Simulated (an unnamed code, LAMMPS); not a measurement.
# Glassy 83P2O5-8BaO-8K2O (mol %) (75 atoms): cost and accuracy of settings, part 3 of 3

Aim: see how far forces, energy, pressure and gap of glassy 83P2O5-8BaO-8K2O (mol %) (75 atoms) move when the settings change, and what each change costs. A setting counts as converged where the r.m.s. difference of forces stays under 1 % of the r.m.s. force.

unnamed code; Kohn-Sham DFT, PBE, PAW (set soft_2), plane waves.

The cell: 20 P, 1 Ba, 2 K and 52 O. The quench rate of 20 K/ps far exceeds what a furnace or splat quench reaches. The network of bonds at the start is that of the classical potential that made the cell. The Brillouin zone is sampled at Γ only, in a cell whose shortest periodic width is 10 Å. The levels lack spin–orbit coupling.

So far. Step 8 (Dispersion D3(BJ)+ATM): Forces differ from the reference by 13 meV/Å r.m.s., 0.90 % of their size; the pressure by -1.4 GPa. Step 9 (Cutoff 500 eV): Forces differ from the reference by 0.99 meV/Å r.m.s., 0.067 % of their size, well within a tolerance of 1 %; the energy by -3.5 meV/atom.

## Step 10: A changed input

A doubtful change is made on purpose, to see how the program answers.

This step: Kohn-Sham DFT, PBE, PAW (set soft_2), localised support functions (medium) (unnamed code).

Input file input.yaml:

```yaml
crystal:
  lattice:
    - [10.26485, 0.0, 0.0]
    - [0.0, 10.26485, 0.0]
    - [0.0, 0.0, 10.26485]
  atoms:
    [... the 75 atom lines of step 3 ...]
kpoints:
  mp_grid: { grid: [1, 1, 1] }
hamiltonian:
  xc: pbe
scf:
  occupations: { method: fermi_dirac, width: 0.025 }
  eigensolver: { kind: { support_functions: { accuracy: medium, radius: 2.0 } } }
  max_iter: 50
output:
  forces: true
```

Command:

```sh
dft run input.yaml --threads 4 --pin off --max-ram 8192MiB --backend cpu --events-out ev --progress --plain --runs-dir out
```

Numbers of over 12 decimals in the logs are rounded to 6 here.

The log of the run:

```text
Warning: scf.eigensolver.kind.support_functions: disabling space-group detection — the functions' gradient is summed over unrotated k-points, so no spatial operation reduces the k-mesh or symmetrises the density; time reversal is kept, so that k and −k are solved as one point where they differ and the mesh holds both, and exact exchange and, on two spinor components, a DFT+U term hold to it where the run has them: [...]
Warning: basis.ecutwfc = 464 eV, auto-derived: no grid that the accuracy of the support functions lays serves the files at the lower one that their records recommend; a deck with other species or settings can derive another value
settings of this run that can trade accuracy for cost: scf.eigensolver.kind.support_functions [...]
Engine: dft, aarch64-unknown-linux-gnu
Pseudopotentials: kind: paw
Pseudopotential: P, paw, valence charge 5, recommended cutoff 420 eV (normal), P.paw
Pseudopotential: Ba, paw, valence charge 10, recommended cutoff 420 eV (normal), Ba.paw
Pseudopotential: K, paw, valence charge 9, recommended cutoff 420 eV (normal), K.paw
Pseudopotential: O, paw, valence charge 6, recommended cutoff 420 eV (normal), O.paw
[... 5 lines on functional and potentials left out ...]
Error: SCF: the radius of support functions is under 3.51 Å, the least for these sites at the functions' level (scf.eigensolver.kind.support_functions.accuracy). Use scf.eigensolver.kind: auto, or type scf.eigensolver.kind.support_functions.radius at least as long, [...]
```

It took 12 s on 4 threads of Arm Neoverse N1, shared host; peak memory 0.32 GiB.

The program refuses radii under 3.51 Å for these atoms at this level.

## Step 11: Other settings

Changed here: basis.xc_grid = 4, crystal.symmetry.detect = false and scf.mixing.preconditioner = "kerker".

This step: Kohn-Sham DFT, PBE, PAW (set soft_2), plane waves (unnamed code).

Input file input.yaml:

```yaml
crystal:
  lattice:
    - [10.26485, 0.0, 0.0]
    - [0.0, 10.26485, 0.0]
    - [0.0, 0.0, 10.26485]
  atoms:
    [... the 75 atom lines of step 3 ...]
  symmetry: { detect: false }
kpoints:
  mp_grid: { grid: [1, 1, 1] }
hamiltonian:
  xc: pbe
scf:
  occupations: { method: fermi_dirac, width: 0.025 }
  mixing: { preconditioner: kerker }
output:
  forces: true
  stress: true
  populations: true
  dos:
    method: { smearing: { sigma: 0.15 } }
    de: 0.1
    projected: { site_lists: { Ba: [Ba], K: [K], O: [O], P: [P] } }
  eigenvalues: true
basis:
  xc_grid: 4
```

The log of the run:

```text
[...]
Crystal: 75 atoms, lattice volume = 1081.578 Å³
Basis set: ecut = 420 eV, 21247 PW (Γ), exchange–correlation on 288×288×288 points (64 copies of the dense FFT grid, shifted against one another)
Bands: 295, of which v1, the nominal top of the filled ones, is band 220 counted from 1 (219 counted from 0)
Symmetry: 1 space group operations
k-points: 1
[...]
SCF iter   1: F=—  HF=-53654.972870 eV  |F-HF|=—  |Δ(HF+E_count)|=         —  Δρ=5.20e-3  dr2=4.08e-1  ethr=1.77e-3  ⟨swp⟩=8.0  Hψ=1676  notcnv=0  defer=51
SCF iter   2: F=—  HF=-53654.923161 eV  |F-HF|=—  |Δ(HF+E_count)|=   4.97e-2  Δρ=2.56e-3  dr2=1.70e-1  ethr=9.28e-5  ⟨swp⟩=3.0  Hψ=520  notcnv=0  defer=70
[...]
SCF iter  19: F=—  HF=-53654.859953 eV  |F-HF|=—  |Δ(HF+E_count)|=   1.86e-8  Δρ=1.43e-6  dr2=1.15e-7  ethr=4.54e-11  ⟨swp⟩=2.0  Hψ=314  notcnv=0  defer=70
SCF iter  20: F=-53654.859953 eV  HF=-53654.859953 eV  |F-HF|=6.20e-8  |Δ(HF+E_count)|=   1.33e-8  Δρ=1.49e-6  dr2=7.43e-8  ethr=2.27e-11  ⟨swp⟩=21.0  Hψ=2139  notcnv=0
SCF 1 converged in 20 iterations: F = -53654.859953 eV  dr2 = 7.43e-8
[...]
SCF converged after 20 iterations
Free energy (F): -53654.859953 eV
[...]
Internal energy: -53654.859953 eV  (E = F + TS)
E sigma→0 (E₀):  -53654.859953 eV
Fermi energy:    4.876795 eV
[...]
Σ components = -53654.859953   (vs F -53654.859953, Δ=0.00e0)
--- Forces (eV/Å), atoms counted from 1 ---
  atom   1  P      0.08949899    -0.40108814    -3.63981517
  atom   2  P     -0.45597936    -2.35914876     0.73248813
  atom   3  P     -3.73479202    -0.32916573    -1.95297460
  atom   4  P     -0.23318100     6.05836662     1.13922862
[...]
atom  75  O      0.54502412     0.01150499    -0.44482447
  max |Σ_I F_I| component: 7.84e-5 eV/Å
--- Stress (GPa, compression-positive) ---
        1.612235      -0.962505      -0.529870
       -0.962506       3.752683      -0.227464
       -0.529866      -0.227466       2.372996
  P = ⅓ Tr σ = 2.5793 GPa (25.793 kbar)
--- Band table (eV) ---
[...]
--- Löwdin populations: 75 sites ---
  site symbol       q [e]
     0      P      2.8274
     1      P      2.7278
     2      P      2.7851
[...]
74      O      6.8430
  spilling = 0.017781 (of n_electrons = 440.000000)
```

Run time: 49 s. Hardware: 4 threads; peak memory 1.9 GiB; 2.8 min of CPU time.

Forces differ from the reference by 0.061 meV/Å r.m.s., 0.0042 % of their size, well within a tolerance of 1 %. It took 49 s and 20 cycles; the reference's time can't be set against it, since the two runs asked for unlike analyses.

## Step 12: Cost against change

Differences are against the plane-wave reference (Kohn-Sham DFT, PBE, PAW (set soft_2), plane waves), whose r.m.s. force component is 1.48 eV/Å. Energies are set beside the reference only for runs with its functional, potentials and electron count. The program adds a Pulay correction for the finite basis to its stress, so pressure follows the cutoff otherwise than in a code without one. Times are for 4 threads of Arm Neoverse N1, shared host. The reference's time includes grids, which some other runs skip.

```csv
run,"Δ force, r.m.s. (meV/Å)",share of r.m.s. force (%),Δ energy (meV/atom),Δ pressure (GPa),Δ gap (eV),cycles,time,host memory (GiB)
reference,-,-,-,-,-,10,32 s,1.3
own harder PAW set (930 eV),9.04,0.612,-,-0.0339,-0.0112,13,1.7 min,3.9
functional PBEsol,86.9,5.88,-,-2.74,0.0111,10,28 s,1.3
functional HSE06,351,23.8,-,-5.86,1.75,17,6.4 min,2.9
cutoff 250 eV,236,16.0,1336,3.60,-0.0241,11,18 s,0.76
dispersion D3(BJ)+ATM,13.3,0.899,-,-1.43,0,10,31 s,1.3
cutoff 500 eV,0.989,0.067,-3.46,0.0174,9.0e-4,10,36 s,1.5
"basis.xc_grid = 4, crystal.symmetry.detect = false and scf.mixing.preconditioner = "kerker"",0.061,0.0042,-,0,-1.0e-4,20,49 s,1.9
```

## Step 13: What the reference run shows

The comparisons rest on this run, so its electronic structure is set out here.

Length of the force by element:

```csv
element,coordination,atoms,mean length of the force (eV/Å),spread,least,most
Ba,all,1,0.910,0,0.910,0.910
K,all,2,0.685,0.436,0.249,1.12
O,all,52,1.82,0.801,0.204,4.40
P,all,20,3.55,1.25,1.57,6.17
```

States in the cell by windows of 1 eV, zero at the Fermi level; the larger projections on atomic orbitals stand beside the total:

| from (eV) | to (eV) | total | O p | P p | O s |
| --- | --- | --- | --- | --- | --- |
| -10 | -9 | 2.8 | 2.0 | 0.4 | 0.2 |
| -9 | -8 | 17.5 | 13.7 | 1.7 | 1.5 |
| -8 | -7 | 35.4 | 29.3 | 2.6 | 2.4 |
| -7 | -6 | 41.1 | 35.1 | 2.1 | 2.3 |
| -6 | -5 | 39.9 | 35.2 | 1.5 | 1.8 |
| -5 | -4 | 36.7 | 32.9 | 1.4 | 1.2 |
| -4 | -3 | 37.4 | 34.3 | 1.6 | 0.6 |
| -3 | -2 | 31.1 | 29.0 | 1.1 | 0.3 |
| -2 | -1 | 10.0 | 9.5 | 0.2 | 0.0 |
| -1 | 0 | 2.8 | 2.7 | 0.1 | 0.0 |
| 0 | 1 | 2.0 | 0.3 | 0.2 | 0.4 |
| 1 | 2 | 2.0 | 0.3 | 0.3 | 0.4 |
| 2 | 3 | 8.4 | 0.9 | 1.3 | 1.0 |
| 3 | 4 | 15.8 | 1.5 | 2.8 | 1.7 |
| 4 | 5 | 21.7 | 2.9 | 7.4 | 2.4 |

The curve was stored every 0.10 eV, coarse against its broadening of 0.08 eV, so these counts are rough.

Between -26 and -10 eV lie 179 more states.

The levels nearest the highest filled one (over half full), pooled over k-points and spins:

```csv
level less the highest filled one (eV),occupation
-1.01,2
-0.892,2
-0.414,2
-0.350,2
-0.152,2
0,2
1.73,0
2.63,0
3.18,0
3.48,0
3.55,0
3.79,0
```

Electrostatic potential energy in the ab plane at fractional z = 0.601, with atoms of P and K and O within 0.2 Å of it. With pseudopotentials it is smooth inside the atoms' cores, unlike the true potential.

Ten even steps from '0' (-49 eV) to '9' (10 eV), each cell a mean:
```
89999850002667899986899999877
89999861003212676777899998435
89999986456200431368999996202
89999999888745620168999998324
79999999999998754468999998534
58999999999999874127999986200
34589999899999984116888755200
31379986678999997556676213545
75589852237899999874355214888
99999731016899999875467768999
99999852137899999744678999999
99999986678999998401589999999
99999999999999998401699999999
99999999999999987545899999999
99997568888987874125899999999
99996346557742352003789999999
99998663002631265224789999999
99999861001665788765689999999
99999974103789999988899999999
87999987547899999999999999999
22499996114899999999999999997
11499995104899999999999999996
55899987336899999999999999887
89999973115899999999999998877
```
Columns run along a (10.3 Å; values clipped at the 3rd and 97th percentile), rows up along b (10.3 Å). Atoms in or near the plane, at fractional coordinates: P at (0.29, 0.96), P at (0.30, 0.27), K at (0.27, 0.59), O at (0.83, 0.66), O at (0.64, 0.49), O at (0.03, 0.11), O at (0.31, 0.11), O at (0.93, 0.88), O at (0.43, 0.90).

Valence density in the ab plane at fractional z = 0.601, with atoms of P and K and O within 0.2 Å of it. It is the smooth field of the valence electrons, not physical close to the nuclei.

Values in e/Å³, 13 rows by 16 columns, each cell a mean:
```
0.3 0.1 0.2 0.6 0.4 0.6 2.2 2.2 0.4 0.4 1.2 0.8 0.1 0.1 1.1 1.5
0.5 0.1 0.1 0.4 0.4 0.6 3.5 4.0 0.9 0.5 0.6 0.2 0.1 0.3 3.4 4.5
0.4 0.1 0.1 0.1 0.1 0.1 0.3 0.4 0.6 1.6 0.9 0.1 0.1 0.2 0.8 1.1
2.2 1.7 0.2 0.1 0.1 0.1 0.0 0.0 0.6 3.8 2.6 0.4 0.8 1.8 0.9 0.7
2.2 2.2 0.3 1.0 2.6 1.3 0.1 0.0 0.1 0.5 0.7 0.6 2.2 5.0 1.3 0.5
0.2 0.1 0.1 1.5 3.6 1.8 0.2 0.0 0.1 0.6 1.5 0.7 0.4 0.5 0.2 0.1
0.0 0.0 0.1 0.2 0.5 0.2 0.0 0.0 0.2 2.3 5.7 1.4 0.1 0.0 0.0 0.0
0.0 0.1 0.7 0.9 0.2 0.1 0.2 0.3 0.3 0.8 1.3 0.4 0.0 0.0 0.0 0.0
0.0 0.2 1.8 2.5 0.8 0.4 1.3 4.0 1.5 0.6 0.9 0.5 0.1 0.0 0.0 0.0
0.0 0.1 0.3 0.6 0.4 0.4 0.9 1.8 0.7 0.4 1.2 0.9 0.1 0.0 0.0 0.0
1.2 0.6 0.1 0.2 1.3 1.4 0.3 0.1 0.0 0.1 0.2 0.2 0.1 0.0 0.0 0.3
5.4 2.5 0.2 0.4 4.0 4.3 0.5 0.0 0.0 0.0 0.0 0.0 0.0 0.1 0.1 1.1
1.0 0.5 0.1 0.3 1.1 1.1 0.3 0.1 0.0 0.1 0.3 0.2 0.1 0.1 0.2 0.6
```
Columns run along a (10.3 Å), rows up along b (10.3 Å). Atoms in or near the plane, at fractional coordinates: P at (0.29, 0.96), P at (0.30, 0.27), K at (0.27, 0.59), O at (0.83, 0.66), O at (0.64, 0.49), O at (0.03, 0.11), O at (0.31, 0.11), O at (0.93, 0.88), O at (0.43, 0.90).

## Step 14: Structure statistics

Bonds and neighbours are counted at the geometry of the runs.

Density 2.56 g/cm³, 14.42 Å³ an atom.

Pair distribution functions g(r), in bins of 0.2 Å:

```csv
r (Å),total,O-O,O-P,O-K,O-Ba,P-P,P-K
1.40,1.13,0.00,3.06,0.00,0.00,0.00,0.00
1.60,3.95,0.00,10.66,0.00,0.00,0.00,0.00
1.80,0.15,0.00,0.41,0.00,0.00,0.00,0.00
2.00,0.00,0.00,0.00,0.00,0.00,0.00,0.00
2.20,0.09,0.12,0.09,0.00,0.00,0.00,0.00
2.40,1.86,3.82,0.00,0.68,0.00,0.00,0.00
2.60,1.33,2.63,0.00,1.83,0.00,0.00,0.00
2.80,0.35,0.61,0.05,1.04,0.00,0.00,0.00
3.00,0.71,0.68,0.23,0.48,2.77,3.26,0.00
3.20,0.82,0.64,0.57,0.42,2.49,3.43,0.00
3.40,0.81,0.77,0.96,1.79,0.00,0.00,0.94
3.60,1.12,0.79,1.68,1.62,0.67,0.49,0.80
3.80,1.35,0.99,2.02,1.44,0.58,0.15,3.71
4.00,1.10,0.49,2.16,0.27,0.00,0.54,1.31
4.20,1.03,0.81,1.13,0.96,0.94,1.46,1.80
4.40,0.94,1.00,0.71,0.66,2.13,0.89,3.95
4.60,1.18,1.57,0.55,1.95,0.00,1.73,0.53
4.80,1.12,1.44,0.77,1.07,1.07,1.03,0.48
5.00,1.10,1.23,0.81,1.17,2.01,1.54,0.44
```

A closer look about P4, which bears the longest force: 13 atoms, nearest first, numbered in the order of the input, with positions taken from that point.

```
atom      x      y      z  distance (Å)     Fx     Fy  Fz (eV/Å)
  P4   0.00   0.00   0.00          0.00  -0.23   6.06       1.14
 O43  -1.37  -0.03  -0.63          1.51  -1.05  -1.45      -1.05
 O26   0.29   1.40   0.54          1.53   0.25  -1.09      -0.70
 O58   1.21  -0.57  -0.76          1.54   0.23  -1.94      -1.54
 O36   0.01  -0.91   1.25          1.54   0.04  -1.15       2.41
 P19   2.80  -0.91  -0.69          3.03   1.81   5.53      -1.07
 P15  -0.01  -1.83   2.50          3.10   0.89  -1.80      -3.15
 O46   0.96   1.69  -2.55          3.21  -1.84  -0.88       0.02
 O42   3.48   0.09   0.21          3.49  -0.88  -0.65       0.55
 O52  -1.58  -1.96   2.56          3.59  -0.55  -0.40       0.97
 O56  -2.46   1.50   2.22          3.63  -1.35  -0.88      -1.55
 P20  -3.33   0.46  -1.41          3.65   1.63   0.65      -0.86
 O63  -2.70   2.01  -1.48          3.68   0.48  -2.34       0.17
```

## Step 15: Results

```json
{"free energy per atom": "-715.3981 eV/atom", "pressure": "2.579 GPa", "r.m.s. force component": "1.477 eV/Å", "gap (highest filled to lowest empty level)": "1.73 eV", "wall time of the 8 DFT runs": "11 min"}
```

In words: Tightening the reference moves its forces by 0.067 % with a cutoff of 500 eV, within the tolerance. No finished run tests a denser k-mesh on its own, so convergence there is open. Of the other numerical variants, basis.xc_grid = 4, crystal.symmetry.detect = false and scf.mixing.preconditioner = "kerker" (0.0042 %) stays within 1 % of the reference; cutoff 250 eV (16 %) lies over 1 %. Among the changes of functional, dispersion, potentials or spin set against this reference, functional HSE06 moves the forces most, by 351 meV/Å r.m.s. (24 %). The gap changes by +1.75 eV with HSE06.

Between filled and empty levels lie 1.73 eV (at Γ alone); a semilocal functional tends to put such gaps too low. In a disordered cell it changes from sample to sample, and tail or defect levels can set it.

Caveats: The force components of 1.5 eV/Å r.m.s. come partly from thermal motion and partly from the difference between the classical potential and DFT. The pressure of 2.6 GPa is that of one thermal frame, in which the classical model's bond lengths enter as well as the volume, without the kinetic term.

[Logs are printed without paths, hosts, clocks, repeated set-up lines and the standing remarks that a program may print on its own settings, such as how far it seeks lower states.]

[Hosts, paths, dates, database ids (printed as entryN), source tags and the programs' standing remarks are cut or masked in the printed files.]
